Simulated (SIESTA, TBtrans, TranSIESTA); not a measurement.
# 2 layers of W in Cu(111), on the host's in-plane sites (partly relaxed at zero bias, lead layers held): electron transport, part 4 of 4

A study of how the conductance of 2 layers of W in Cu(111), on the host's in-plane sites (partly relaxed at zero bias, lead layers held) changes with the level of theory. The current runs along the third cell vector; the first and last atoms are layers of the leads.

SIESTA 5.4.2, TranSIESTA 5.4.2 and TBtrans 5.4.2; PBE, numerical atomic orbitals (DZP), PseudoDojo norm-conserving files converted to PSML; periodic bulk run (the session's first sound run).

So far, transmission at the Fermi level: step 5 (transmission at zero bias) 0.425; step 7 (case periodic cell) 0.422; step 9 (case basis SZP, periodic cell) 0.414; step 11 (LDA PseudoDojo norm-conserving, case functional LDA, periodic …) 0.420. Also open channels of the lead: 0.802 in steps 5, 7 and 9.

In doubt: a PseudoDojo file used here is known to give poor structures and forces (step 13), which bears on pressures, cells, forces and phonons.

**13. Transmission at zero bias**

This step: PBE, numerical atomic orbitals (DZP), PseudoDojo norm-conserving files converted to PSML; Hamiltonian of the periodic cell between leads' self-energies (TBtrans 5.4.2).

TBT.fdf

```
TS.Voltage 0 eV
TBT.HS DEV.TSHS
%block TBT.k
  40 0 0 0.0
  0 40 0 0.0
  0 0 1 0.0
%endblock TBT.k
%block TBT.Contour.line
  from -0.62 eV to 0.62 eV
  delta 0.04 eV
  method mid-rule
%endblock TBT.Contour.line
TBT.T.Bulk true
TBT.DOS.Gf true
TBT.T.Eig 0
TBT.Elecs.Eta 0.0001 eV
%include DEV.fdf
```

The run is started by

```sh
$ OMP_NUM_THREADS=1 mpirun -n 4 tbtrans TBT.fdf > dense.tbt0.out
```

The program printed:

```text
[set-up: chosen lines alone; mixer, timer, moment and ruler lines and repeats of a warning are left out throughout]
                           *  WELCOME TO TBtrans  *
reinit: Reading from file TBT.fdf
reinit: System Label: DEV
tbt: Number of transport k-points = 802
tbt: Electronic temperature (reference)             =  300.0000 K
tbt: No applied bias
tbt:           >> Electrodes <<
tbt: >> Left
tbt:   Chemical shift                               =    0.000000 eV
tbt:   Electronic temperature                       =  300.000000 K
[...]
tbt:   Electronic temperature                       =  300.000000 K
tbt:   Electrode self-energy imaginary Eta          =  0.1000E-03 eV
ts:              >> TBtrans contour <<
 Left principal cell is perfect!
 Right principal cell is perfect!
Region (9): [A]-device
  [ 4 -- 12 ]
  [ 1 -- 3 ]
  [ 4 -- 6 ]
  [ 13 -- 15 ]
  [ 10 -- 12 ]
Region (4): [TRI] device region
tbt: [memory] sum of electrode and sparse: 5.305 MB
tbt: Estimated file size of DEV.TBT.nc: 27.344 MB
[...]
Currents (ensure entire Fermi function window):
Left -> Right, V [V] / I [A]:  0.00000     V /  0.00000     A
Left -> Right, V [V] / P [W]:  0.00000     V /  0.00000     W
```

Elapsed: 2.4 min, on 4 MPI ranks of Arm Neoverse V2, shared host; peak memory 0.26 GiB.

One spin. Transmission against energy, zero at the Fermi level:

```csv
energy (eV),transmission
-0.600,0.366
-0.560,0.371
-0.520,0.373
-0.480,0.377
-0.440,0.380
-0.400,0.388
-0.360,0.401
-0.320,0.404
-0.280,0.409
-0.240,0.415
-0.200,0.415
-0.160,0.420
-0.120,0.414
-0.080,0.407
-0.040,0.406
0.000,0.401
0.040,0.398
0.080,0.399
0.120,0.397
0.160,0.397
0.200,0.393
0.240,0.390
0.280,0.388
0.320,0.389
0.360,0.392
0.400,0.394
0.440,0.401
0.480,0.404
0.520,0.411
0.560,0.416
0.600,0.428
```

The conductance is 0.402 G0, 5.3 % under that of the case PBE, DZP. Per area that is a resistance of 0.00184 Ω µm², or 0.900 fΩ m² once the contact resistance of the lead's 0.7864 channels (thermal mean) is taken off.

**14. The ladder of levels**

This step: transmission of one junction over levels of basis, functional and code, with cost (SIESTA post-processed).

The levels are set side by side. They share one geometry, unless a row names other leads, so they differ by the settings that each row names.

Times from shared hosts. Ladder, by row:

```csv
level,program,"T at E_F, sum over listed spins",conductance (G0),r.m.s. of T(E) from the first row,"core-minutes, all zero-bias steps"
"PBE, DZP",TBtrans,0.4254,0.4247,0,14.43
periodic cell,TBtrans,0.4216,0.4211,0.002784,10.45
"basis SZP, periodic cell",TBtrans,0.4141,0.4158,0.01137,4.9
"functional LDA, periodic cell",TBtrans,0.4198,0.4182,0.008792,10.75
"periodic cell, transverse k mesh 40×40",TBtrans,0.4014,0.402,0.01656,17.74
```

1e-10 stands for smaller values and for energies where a level's lead has no channel. The transmission by energy, zero at the Fermi level:

```csv
energy (eV),"PBE, DZP",periodic cell,"basis SZP, periodic cell","functional LDA, periodic cell","periodic cell, transverse k mesh …"
-0.600,0.350,0.352,0.345,0.357,0.366
-0.520,0.355,0.356,0.348,0.357,0.373
-0.480,0.366,0.369,0.347,0.369,0.377
-0.440,0.374,0.377,0.363,0.381,0.380
-0.360,0.381,0.383,0.376,0.388,0.401
-0.280,0.425,0.429,0.434,0.440,0.409
-0.240,0.446,0.452,0.449,0.460,0.415
-0.200,0.452,0.452,0.450,0.461,0.415
-0.120,0.436,0.433,0.434,0.439,0.414
-0.040,0.434,0.429,0.420,0.419,0.406
0.000,0.425,0.422,0.414,0.420,0.401
0.040,0.418,0.415,0.413,0.414,0.398
0.120,0.407,0.406,0.404,0.406,0.397
0.200,0.400,0.399,0.395,0.401,0.393
0.240,0.397,0.396,0.392,0.399,0.390
0.280,0.395,0.394,0.389,0.398,0.388
0.360,0.402,0.403,0.396,0.407,0.392
0.440,0.402,0.404,0.392,0.405,0.401
0.480,0.412,0.416,0.403,0.414,0.404
0.520,0.423,0.426,0.426,0.416,0.411
0.600,0.418,0.419,0.377,0.451,0.428
```

**15. What came out**

```json
{
  "conductance, PBE, DZP": "0.425 G₀",
  "conductance, periodic cell": "0.421 G₀",
  "conductance, basis SZP, periodic cell": "0.416 G₀",
  "conductance, functional LDA, periodic cell": "0.418 G₀",
  "conductance, periodic cell, transverse k mesh 40×40": "0.402 G₀"
}
```

The conductance is 0.425 G0 by PBE, DZP and spans 0.402 (periodic cell, transverse k mesh 40×40) to 0.425 G0 (PBE, DZP) over the 5 levels of the ladder counted here; side tests aren't counted. So the choice hardly matters here. In the case PBE, DZP the junction passes 53 % of what the lead's channels allow. Among rungs that give a conductance the cost spans 4.9 to 18 core-minutes on shared hosts, where costs within about 30 % count as alike and the number of cycles enters too; among the ladder's rungs the cheapest within 10 % of the conductance by PBE, DZP is basis SZP, periodic cell, a match at the Fermi level that need not hold over the whole curve. The relaxation did not reach its force limit, so the geometry of all these runs is only partly relaxed. T(E) is not on one transverse mesh throughout (20×20 and 40×40), so differences between cases hold the meshes' errors too. TranSIESTA warns that the electrodes have fewer than the 20 k-points along the current that it recommends. The first level has open boundaries; rungs on a periodic cell are best compared with each other, since against an open run the change of boundary enters too. The film keeps the host's in-plane lattice and layer stacking, a strained phase that need not be stable. fcc stacking is not the stable structure of W, so the film is a hypothetical or metastable phase. Spin-orbit coupling is left out. Of the session's 17 records, 4 are not shown: repeated electrode runs and relaxations, cycles of the same form as earlier ones, some side tests of settings, or summaries that rest on unsound runs.

[Logs are printed without paths, hosts, clocks, repeated set-up lines and the standing remarks that a program may print on its own settings, such as how far it seeks lower states.]

[Hosts, paths, dates, database ids (printed as entryN), source tags and the programs' standing remarks are cut or masked in the printed files.]

[The hand estimate by Mott's formula is printed only where it lies within 25 % of the full integral.]
